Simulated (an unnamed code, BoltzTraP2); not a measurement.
## PbO (invented, started as wurtzite): band edges, effective masses and transport

How do electrons and holes move in PbO (invented, started as wurtzite)? Find the band edges, their curvature and the transport coefficients against doping.

Program: the unnamed code. Level of theory: DFT PBEsol, scalar-relativistic, plane waves, PAW. Results are calculated unless marked as measured.

## Step 1: The structure

The structure is hexagonal, space group P6_3mc (No. 186). Conventional cell: a = 3.511 Å, b = 3.511 Å, c = 5.733 Å, α = 90.00°, β = 90.00°, γ = 120.00°. Nearest to Pb lie 4 O at 2.15 Å. Nearest to O lie 4 Pb at 2.15 Å. Farther neighbours and most contacts between anions are not listed.

As a file:

```cif
data_structure
_symmetry_space_group_name_H-M 'P6_3mc'
_symmetry_Int_Tables_number 186
_cell_length_a 3.5109
_cell_length_b 3.5109
_cell_length_c 5.7334
_cell_angle_alpha 90.000
_cell_angle_beta 90.000
_cell_angle_gamma 120.000
_cell_volume 61.20
loop_
_atom_site_label
_atom_site_type_symbol
_atom_site_symmetry_multiplicity
_atom_site_Wyckoff_symbol
_atom_site_fract_x
_atom_site_fract_y
_atom_site_fract_z
_atom_site_occupancy
Pb1 Pb 2 b 0.33333 0.66667 0.00000 1
O1 O 2 b 0.33333 0.66667 0.37500 1
```

## Step 2: A first look on a coarse mesh

A cheap first run: it tells metal from semiconductor and sets the mesh and the occupations of what follows.

The input, input.yaml:

```yaml
crystal:
  lattice:
    - [3.510939, 0.0, 0.0]
    - [-1.755469, 3.040562, 0.0]
    - [0.0, 0.0, 5.73336]
  atoms:
    - { symbol: Pb, position: [0.333333, 0.666667, 0.0] }
    - { symbol: Pb, position: [0.666667, 0.333333, 0.5] }
    - { symbol: O, position: [0.333333, 0.666667, 0.375] }
    - { symbol: O, position: [0.666667, 0.333333, 0.875] }
kpoints:
  mp_grid: { grid: [6, 6, 4] }
hamiltonian:
  xc: pbesol
scf:
  occupations: { method: gaussian, width: 0.1 }
output:
  forces: true
  stress: true
  eigenvalues: true
```

The run is started by

```
$ dft run input.yaml --threads 2 --pin off --max-ram 5120MiB --backend cpu --events-out ev --progress --plain --runs-dir out
```

Numbers of over 12 decimals in the logs are rounded to 6 here.

Output:

```text
Warning: the atoms were moved onto the symmetric positions of the space group found under crystal.symmetry.tolerance 1.0e-5 (fractional; no operation is sought that the atoms, as they stand in a round, miss by more than twice it, and no atom is moved by as much as it), and the run uses the moved positions. Before a round's move an operation carried an atom to 3.51e-6 Å from where it should land, the largest such dist [...]
Engine: dft, aarch64-unknown-linux-gnu
Pseudopotentials: kind: paw
Pseudopotential: Pb, paw, valence charge 14, recommended cutoff 420 eV (normal), Pb.paw
Pseudopotential: O, paw, valence charge 6, recommended cutoff 420 eV (normal), O.paw
Functional definition: PBEsol
  exchange = pbesol_x
  correlation = pbesol_c
Crystal: 4 atoms, lattice volume = 61.205 Å³
Basis set: ecut = 420 eV, 1189 PW (Γ), exchange–correlation on 48×48×80 points (8 copies of the dense FFT grid, shifted against one another)
Bands: 24, of which v1, the nominal top of the filled ones, is band 20 counted from 1 (19 counted from 0)
Symmetry: 12 space group operations
Space group: P63mc (ITA 186), of the structure as read, at distance tolerance 3.9e-5 Å
k-points: 21 of 144 (time reversal used)
Non-local potential: Pb, projectors of the file, l = 0: 2, l = 1: 2, l = 2: 2, l = 3: 2
Non-local potential: O, projectors of the file, l = 0: 2, l = 1: 2, l = 2: 1
PAW form: soft (Blöchl's): semilocal exchange-correlation on the pseudo side does not see the compensation charge
PAW frozen core: Pb, regenerated for the run's functional, and the local potential with it (the file was generated under x = pbe(κ = 0.804, μ = 0.219515), c = pbe(β = 0.066725))
PAW frozen core: O, regenerated for the run's functional, and the local potential with it (the file was generated under x = pbe(κ = 0.804, μ = 0.219515), c = pbe(β = 0.066725))
PAW one-centre angular grid: Pb, 590 points (default); XC on 64 Gauss nodes
PAW one-centre angular grid: O, 110 points (default); XC on 64 Gauss nodes
Initial density: superposition of atomic densities (neutral atoms: chi_scale 0, normalization atom), corrected by the library's trained network
Initial wavefunctions: pseudopotential atomic-orbital guess
Functional: x = pbesol(κ = 0.804, μ = 0.123457), c = pbesol(β = 0.046)
SCF iter   1: F=—  HF=-24627.284828 eV  |F-HF|=—  |Δ(HF+E_count)|=         —  Δρ=2.29e-2  dr2=2.85e-1  ethr=1.77e-3  ⟨swp⟩=6.4  Hψ=2394  notcnv=0
preconditioner: auto → Resta (q_TF=auto, 2.542 Å⁻¹)  ε∞=4.5  [insulator: Δε(μ)=0.921 eV  Ē_g=16.150 eV  σ=0.100 eV  W_gap=1.00  n_scr=22 (ndim 8)  ℏωp=30.0 eV  f_vac=0.008  D(μ)=0.00/eV (n_scr^D=0)  ε∞_Penn≈4.5]
SCF iter   2: F=—  HF=-24627.229557 eV  |F-HF|=—  |Δ(HF+E_count)|=   5.53e-2  Δρ=7.81e-3  dr2=3.90e-2  ethr=7.13e-4  ⟨swp⟩=2.2  Hψ=808  notcnv=0
SCF iter   3: F=—  HF=-24627.221860 eV  |F-HF|=—  |Δ(HF+E_count)|=   7.70e-3  Δρ=1.51e-3  dr2=1.05e-3  ethr=9.75e-5  ⟨swp⟩=2.0  Hψ=647  notcnv=0
SCF iter   4: F=—  HF=-24627.221899 eV  |F-HF|=—  |Δ(HF+E_count)|=   3.85e-5  Δρ=4.25e-4  dr2=7.28e-5  ethr=2.61e-6  ⟨swp⟩=2.8  Hψ=980  notcnv=0
SCF iter   5: F=—  HF=-24627.221856 eV  |F-HF|=—  |Δ(HF+E_count)|=   4.33e-5  Δρ=1.52e-4  dr2=9.94e-6  ethr=1.82e-7  ⟨swp⟩=2.0  Hψ=927  notcnv=0
SCF iter   6: F=—  HF=-24627.221854 eV  |F-HF|=—  |Δ(HF+E_count)|=   1.87e-6  Δρ=3.50e-5  dr2=5.87e-7  ethr=2.49e-8  ⟨swp⟩=2.6  Hψ=922  notcnv=0
SCF iter   7: F=-24627.221854 eV  HF=-24627.221854 eV  |F-HF|=2.94e-9  |Δ(HF+E_count)|=   8.43e-9  Δρ=4.03e-6  dr2=9.67e-9  ethr=2.50e-10  ⟨swp⟩=8.0  Hψ=2668  notcnv=0
SCF 1 converged in 7 iterations: F = -24627.221854 eV  dr2 = 9.67e-9
  greatest PAW one-centre occupation: 0.981 electrons in one spin orbital (limit 2), on the Pb atom at site 0 (counted from 0), in its partial waves of l = 2
SCF converged after 7 iterations
Free energy (F): -24627.221854 eV
Harris-Foulkes:  -24627.221854 eV  (|F-HF|=2.94e-9)
Internal energy: -24627.221854 eV  (E = F + TS)
E sigma→0 (E₀):  -24627.221854 eV
Fermi energy:    14.384488 eV
--- Per-component energies (eV) ---
  E_band       = 38.881050
  E_kinetic    = 951.509679
  E_local      = -2494.118841  (includes V_loc(G=0)·N_el)
  E_nonlocal   = 803.985289
  E_hartree    = 991.330815
  E_xc         = -592.578899
  E_vxc        = -463.902832  (∫ρ·V_xc dr)
  E_paw        = -20815.917096  (= ΣΔE_a)
  E_vpaw       = -741.258522  (= ΣTr[D̂ρ^β])
  E_aug_tail   = 0.004869  (compensation charges beyond the density's cutoff)
  E_ewald      = -3471.632477
  E_core_change = 0.194809  (= ΣΔE_core)
  E_smearing   = -0.000000  (= −TS)
  E_closure    = 0.000000  (closes the sum)
  Σ components = -24627.221854   (vs F -24627.221854, Δ=0.00e0)
--- Forces (eV/Å), atoms counted from 1 ---
  atom   1  Pb     0.00000000    -0.00000000     0.13576069
  atom   2  Pb    -0.00000000     0.00000000     0.13576069
  atom   3  O      0.00000000    -0.00000000    -0.13577986
  atom   4  O     -0.00000000     0.00000000    -0.13577986
  max |Σ_I F_I| component: 3.83e-5 eV/Å
--- Stress (GPa, compression-positive) ---
       49.416995      -0.000000       0.000000
       -0.000000      49.416995       0.000000
        0.000000      -0.000000      50.034466
  P = ⅓ Tr σ = 49.6228 GPa (496.228 kbar)
--- Band table (eV; the first three rows and the last of 21) ---
  k-point 0: bands = [... 16 lower, 9.5976, 9.6646, 9.6646, 10.8419, 15.8973, 19.8826, 19.8826, 20.2838]
  k-point 1: bands = [... 16 lower, 9.5417, 9.5417, 9.9721, 10.8207, 15.9530, 18.4982, 19.9222, 19.9223]
  k-point 2: bands = [... 16 lower, 9.2491, 9.2491, 10.5684, 10.5684, 16.6150, 16.6150, 20.1314, 20.1314]
  k-point 20: bands = [... 16 lower, 8.4018, 8.4018, 13.3725, 13.3725, 15.9908, 15.9908, 16.1674, 16.1674]
```

Wall time 1.9 s (2 threads of Arm Neoverse V1, shared host); peak memory 0.33 GiB.

A gap read on the k-mesh alone can miss the band edges.

This step gave:

| Quantity | Value |
| --- | --- |
| free energy | -24627.2219 eV |
| pressure | 49.62 GPa |
| energy per atom | -6156.8055 eV |
| volume per atom | 15.30 Å³ |
| VBM k | 0.1667, 0.3333, 0 |
| CBM k | 0, -0.5, 0 |
| gap on the ground-state mesh | 0.9779 eV |
| direct gap on the ground-state mesh | 1.177 eV |

Force by atom:

```tsv
atom	x (eV/Å)	y (eV/Å)	z (eV/Å)	size
Pb1	0.000	0.000	0.136	0.136
Pb2	0.000	0.000	0.136	0.136
O3	0.000	0.000	-0.136	0.136
O4	0.000	0.000	-0.136	0.136
```

The cell starts compressed (49.6 GPa), and the mesh shows a gap of 0.98 eV.

## Step 3: Rough relaxation

The start is far from rest, so a rough relaxation on the coarse mesh comes first.

input.yaml: that of step 2 with these lines changed.

```diff
@@ -20 +20,6 @@
   eigenvalues: true
+relax:
+  adjacent_minimum: "off"
+  f_tol: 0.05
+  max_steps: 80
+  cell: { stress_tol: 0.5 }
```

Output:

```text
[...]
Crystal: 4 atoms, lattice volume = 61.205 Å³
Basis set: ecut = 420 eV, 1189 PW (Γ), exchange–correlation on 48×48×80 points (8 copies of the dense FFT grid, shifted against one another)
Bands: 24, of which v1, the nominal top of the filled ones, is band 20 counted from 1 (19 counted from 0)
Symmetry: 12 space group operations
[...]
k-points: 21 of 144 (time reversal used)
[...]
SCF iter   1: F=—  HF=-24627.284828 eV  |F-HF|=—  |Δ(HF+E_count)|=         —  Δρ=2.29e-2  dr2=2.85e-1  ethr=1.77e-3  ⟨swp⟩=6.4  Hψ=2394  notcnv=0
[...]
SCF iter   7: F=-24627.221854 eV  HF=-24627.221854 eV  |F-HF|=2.67e-9  |Δ(HF+E_count)|=   4.99e-9  Δρ=4.07e-6  dr2=9.79e-9  ethr=2.50e-10  ⟨swp⟩=8.0  Hψ=2666  notcnv=0
SCF 1 converged in 7 iterations: F = -24627.221854 eV  dr2 = 9.79e-9
[...]
relax step   1: F+E_penalty+E_count = -24627.22185380 eV  Δ(F+E_penalty+E_count) = +0.000e0 eV  max|allowed force component| = 1.358e-1 eV/Å  Δτ_max = 0.0000 Å  P = +49.623 GPa  Ω = 61.205 Å³  (7 SCF iters, dr2 threshold 1.00e-7 eV, accepted)
Crystal: 4 atoms, lattice volume = 70.515 Å³
Basis set: ecut = 420 eV, 1389 PW (Γ), exchange–correlation on 48×48×80 points (8 copies of the dense FFT grid, shifted against one another)
[...]
iter 1 solved again at ethr=4.07e-4 eV; its pass at ethr=3.10e-3 eV (dr2=1.63e-1 eV) is discarded
[...]
SCF iter   6: F=-24629.164944 eV  HF=-24629.164944 eV  |F-HF|=9.07e-8  |Δ(HF+E_count)|=   3.01e-6  Δρ=1.84e-5  dr2=2.12e-7  ethr=1.00e-9  ⟨swp⟩=7.8  Hψ=2568  notcnv=0
SCF 2 converged in 6 iterations: F = -24629.164944 eV  dr2 = 2.12e-7
relax step   2: F+E_penalty+E_count = -24629.16494410 eV  Δ(F+E_penalty+E_count) = -1.943e0 eV  max|allowed force component| = 3.671e-2 eV/Å  Δτ_max = 0.0033 Å  P = +20.724 GPa  Ω = 70.515 Å³  energy of the carried Pulay correction = -2.155e-2 eV  (6 SCF iters, dr2 threshold 4.00e-7 eV, accepted)
Crystal: 4 atoms, lattice volume = 79.137 Å³
Basis set: ecut = 420 eV, 1545 PW (Γ), exchange–correlation on 48×48×80 points (8 copies of the dense FFT grid, shifted against one another)
[...]
SCF iter   6: F=-24629.803808 eV  HF=-24629.803807 eV  |F-HF|=1.80e-7  |Δ(HF+E_count)|=   3.75e-6  Δρ=1.80e-5  dr2=2.53e-7  ethr=1.00e-9  ⟨swp⟩=7.1  Hψ=2481  notcnv=0
SCF 3 converged in 6 iterations: F = -24629.803808 eV  dr2 = 2.53e-7
relax step   3: F+E_penalty+E_count = -24629.80380757 eV  Δ(F+E_penalty+E_count) = -6.389e-1 eV  max|allowed force component| = 2.166e-3 eV/Å  Δτ_max = 0.0033 Å  P = +4.840 GPa  Ω = 79.137 Å³  energy of the carried Pulay correction = -3.898e-2 eV  (6 SCF iters, dr2 threshold 4.00e-7 eV, accepted)
[... from here on, the SCF cycles and remarks between the steps are left out ...]
relax step   4: F+E_penalty+E_count = -24629.85147642 eV  Δ(F+E_penalty+E_count) = -4.767e-2 eV  max|allowed force component| = 1.596e-2 eV/Å  Δτ_max = 0.0076 Å  P = +0.583 GPa  Ω = 82.235 Å³  energy of the carried Pulay correction = -4.474e-2 eV  (6 SCF iters, dr2 threshold 4.00e-7 eV, accepted)
relax step   5: F+E_penalty+E_count = -24629.85229520 eV  Δ(F+E_penalty+E_count) = -8.188e-4 eV  max|allowed force component| = 2.444e-2 eV/Å  Δτ_max = 0.0052 Å  P = -0.059 GPa  Ω = 82.720 Å³  energy of the carried Pulay correction = -4.562e-2 eV  (5 SCF iters, dr2 threshold 4.00e-7 eV, accepted)
relax step   6: F+E_penalty+E_count = -24630.07756515 eV  Δ(F+E_penalty+E_count) = -2.253e-1 eV  max|allowed force component| = 2.372e-2 eV/Å  Δτ_max = 0.0000 Å  P = +3.179 GPa  Ω = 82.720 Å³  stress off target by 3.55e0 GPa  SCF on the basis re-selected at this cell (its energy is not comparable with the rows above)  (7 SCF iters)
relax step   7: F+E_penalty+E_count = -24630.11241237 eV  Δ(F+E_penalty+E_count) = -3.485e-2 eV  max|allowed force component| = 1.735e-2 eV/Å  Δτ_max = 0.0137 Å  P = +0.545 GPa  Ω = 85.398 Å³  energy of the carried Pulay correction = -5.899e-3 eV  (6 SCF iters, dr2 threshold 4.00e-7 eV, accepted)
relax step   8: F+E_penalty+E_count = -24630.11961121 eV  Δ(F+E_penalty+E_count) = -7.199e-3 eV  max|allowed force component| = 4.770e-2 eV/Å  Δτ_max = 0.0234 Å  P = -0.616 GPa  Ω = 86.408 Å³  energy of the carried Pulay correction = -8.471e-3 eV  (6 SCF iters, dr2 threshold 4.00e-7 eV, accepted)
relax step   9: F+E_penalty+E_count = -24630.12513173 eV  Δ(F+E_penalty+E_count) = -5.521e-3 eV  max|allowed force component| = 5.350e-2 eV/Å  Δτ_max = 0.0234 Å  P = -1.054 GPa  Ω = 86.405 Å³  energy of the carried Pulay correction = -8.412e-3 eV  (6 SCF iters, dr2 threshold 4.00e-7 eV, accepted)
relax step  10: F+E_penalty+E_count = -24630.13745986 eV  Δ(F+E_penalty+E_count) = -1.233e-2 eV  max|allowed force component| = 1.401e-2 eV/Å  Δτ_max = 0.0210 Å  P = +0.086 GPa  Ω = 84.543 Å³  energy of the carried Pulay correction = -3.710e-3 eV  (6 SCF iters, dr2 threshold 4.00e-7 eV, accepted)
relax step  11: F+E_penalty+E_count = -24630.15474468 eV  Δ(F+E_penalty+E_count) = -1.728e-2 eV  max|allowed force component| = 1.478e-2 eV/Å  Δτ_max = 0.0000 Å  P = +0.297 GPa  Ω = 84.543 Å³  stress off target by 5.83e-1 GPa  SCF on the basis re-selected at this cell (its energy is not comparable with the rows above)  (6 SCF iters)
relax step  12: F+E_penalty+E_count = -24630.15875798 eV  Δ(F+E_penalty+E_count) = -4.013e-3 eV  max|allowed force component| = 3.825e-3 eV/Å  Δτ_max = 0.0141 Å  P = +0.147 GPa  Ω = 84.414 Å³  energy of the carried Pulay correction = +3.063e-4 eV  (6 SCF iters, dr2 threshold 4.00e-7 eV, accepted)
[...]
SCF iter   4: F=-24630.158677 eV  HF=-24630.158677 eV  |F-HF|=3.16e-9  |Δ(HF+E_count)|=   5.03e-9  Δρ=1.71e-6  dr2=2.63e-9  ethr=1.00e-11  ⟨swp⟩=4.8  Hψ=2428  notcnv=0
SCF 13 converged in 4 iterations: F = -24630.158677 eV  dr2 = 2.63e-9
relax step  13: F+E_penalty+E_count = -24630.15867685 eV  Δ(F+E_penalty+E_count) = +8.113e-5 eV  max|allowed force component| = 3.853e-3 eV/Å  Δτ_max = 0.0000 Å  P = +0.150 GPa  Ω = 84.414 Å³  stress off target by 2.91e-1 GPa  SCF on the basis re-selected at this cell (its energy is not comparable with the rows above)  (4 SCF iters)
basis re-selected at this cell: Δ(F+E_penalty+E_count) = +8.113e-5 eV, ΔP = +0.003 GPa vs the last step (what re-selecting the basis moved, of the pressure what is left beyond the Pulay correction that the steps carried, after the strain that the cell walked since its last selection, with what the two solves' SCF thresholds leave and, on support functions, any second-order correction that the steps lacked; it is no m [...]
SCF converged after 4 iterations
Free energy (F): -24630.158677 eV
[...]
Internal energy: -24630.158677 eV  (E = F + TS)
E sigma→0 (E₀):  -24630.158677 eV
Fermi energy:    8.760685 eV
[...]
--- Forces (eV/Å), atoms counted from 1 ---
  atom   1  Pb     0.00000000     0.00000000     0.00385123
  atom   2  Pb    -0.00000000    -0.00000000     0.00385123
  atom   3  O      0.00000000     0.00000000    -0.00385504
  atom   4  O     -0.00000000    -0.00000000    -0.00385504
  max |Σ_I F_I| component: 7.63e-6 eV/Å
--- Stress (GPa, compression-positive) ---
        0.290898       0.000000       0.000000
        0.000000       0.290898       0.000000
        0.000000       0.000000      -0.131705
  P = ⅓ Tr σ = 0.1500 GPa (1.500 kbar)
--- Band table (eV; the first three rows and the last of 21) ---
  k-point 0: bands = [... 16 lower, 4.8539, 5.5971, 5.5971, 5.6401, 11.5032, 12.5815, 12.5815, 13.2733]
  k-point 1: bands = [... 16 lower, 5.2341, 5.4973, 5.4973, 5.9707, 11.2235, 12.5722, 12.5722, 13.0544]
  k-point 2: bands = [... 16 lower, 5.2406, 5.2406, 6.1541, 6.1541, 11.3502, 11.3502, 12.7060, 12.7060]
  k-point 20: bands = [... 16 lower, 5.3619, 5.3619, 7.8458, 7.8458, 9.8967, 9.8967, 11.2509, 11.2509]
--- Relaxed structure (10 steps of the walk, 10 accepted, 3 SCFs on fresh bases) ---
  F+E_penalty+E_count = -24630.15867685 eV   max|allowed force component| = 3.853e-3 eV/Å   (the final SCF, on the basis selected at the relaxed cell)
  cell:  # Å, volume = 84.4143 Å³
    - [4.148670, -3.4111044763381246e-7, 0]
    - [-2.074335, 3.592854, 0]
    - [0, 0, 5.663271]
  atoms:
    - { symbol: Pb, position: [0.333333, 0.666667, -0.018906] }
    - { symbol: Pb, position: [0.666667, 0.333333, 0.481094] }
    - { symbol: O, position: [0.333333, 0.666667, 0.393906] }
    - { symbol: O, position: [0.666667, 0.333333, 0.893906] }
```

Wall time 28 s (2 threads); peak memory 0.35 GiB; 54 s of CPU time.

Step by step:

```tsv
step	energy less that of the first step (eV)	largest force component (eV/Å)	pressure (GPa)	volume (Å³)
1	0.0000	0.1358	49.62	61.20
2	-1.9431	0.0367	20.72	70.52
3	-2.5820	0.0022	4.84	79.14
4	-2.6296	0.0160	0.58	82.24
5	-2.6304	0.0244	-0.06	82.72
6*	-2.8557	0.0237	3.18	82.72
7	-2.8906	0.0174	0.54	85.40
8	-2.8978	0.0477	-0.62	86.41
9	-2.9033	0.0535	-1.05	86.40
10	-2.9156	0.0140	0.09	84.54
11*	-2.9329	0.0148	0.30	84.54
12	-2.9369	0.0038	0.15	84.41
13*	-2.9368	0.0039	0.15	84.41
```

Relaxation steps marked * repeat the geometry before them on a plane-wave basis chosen anew for their cell, so energy and pressure can jump there.

The run keeps the 12 symmetry operations that it works with, so distortions that break them were not tested.

```tsv
cell as run	before	after	change
a (Å)	3.511	4.149	+18.2 %
b (Å)	3.511	4.149	+18.2 %
c (Å)	5.733	5.663	-1.2 %
volume (Å³/atom)	15.30	21.10	+37.9 %
```

The atoms that moved most (Å, as changes of fractional coordinates times the final cell):

```tsv
atom	dx	dy	dz	length
O4	0.000	0.000	0.107	0.107
Pb2	0.000	0.000	-0.107	0.107
Pb1	0.000	0.000	-0.107	0.107
O3	0.000	0.000	0.107	0.107
```

Final coordinates:

```cif
data_structure
_symmetry_space_group_name_H-M 'P 1'
_symmetry_Int_Tables_number 1
_cell_length_a 4.1487
_cell_length_b 4.1487
_cell_length_c 5.6633
_cell_angle_alpha 90.000
_cell_angle_beta 90.000
_cell_angle_gamma 120.000
_cell_volume 84.41
loop_
_atom_site_label
_atom_site_type_symbol
_atom_site_fract_x
_atom_site_fract_y
_atom_site_fract_z
_atom_site_occupancy
Pb1 Pb 0.33333 0.66667 0.98109 1
Pb2 Pb 0.66667 0.33333 0.48109 1
O3 O 0.33333 0.66667 0.39391 1
O4 O 0.66667 0.33333 0.89391 1
```

Numbers from this step:

```
free energy                         : -24630.1587 eV
pressure                            : 0.1500 GPa
energy per atom                     : -6157.5397 eV
volume per atom                     : 21.10 Å³
VBM k                               : 0.3333, 0.3333, -0.5
CBM k                               : 0, -0.5, -0.5
gap on the ground-state mesh        : 1.832 eV
direct gap on the ground-state mesh : 2.051 eV
```

The relaxation ends with a largest force component of 0.0039 eV/Å and a pressure of 0.15 GPa.

[end of part 1 of 4]

[Launcher and loader lines and one remark on files are left out of these logs.]

[Logs are printed without paths, hosts, clocks, repeated set-up lines and the standing remarks that a program may print on its own settings, such as how far it seeks lower states.]

[Hosts, paths, dates, database ids (printed as entryN), source tags and the programs' standing remarks are cut or masked in the printed files.]
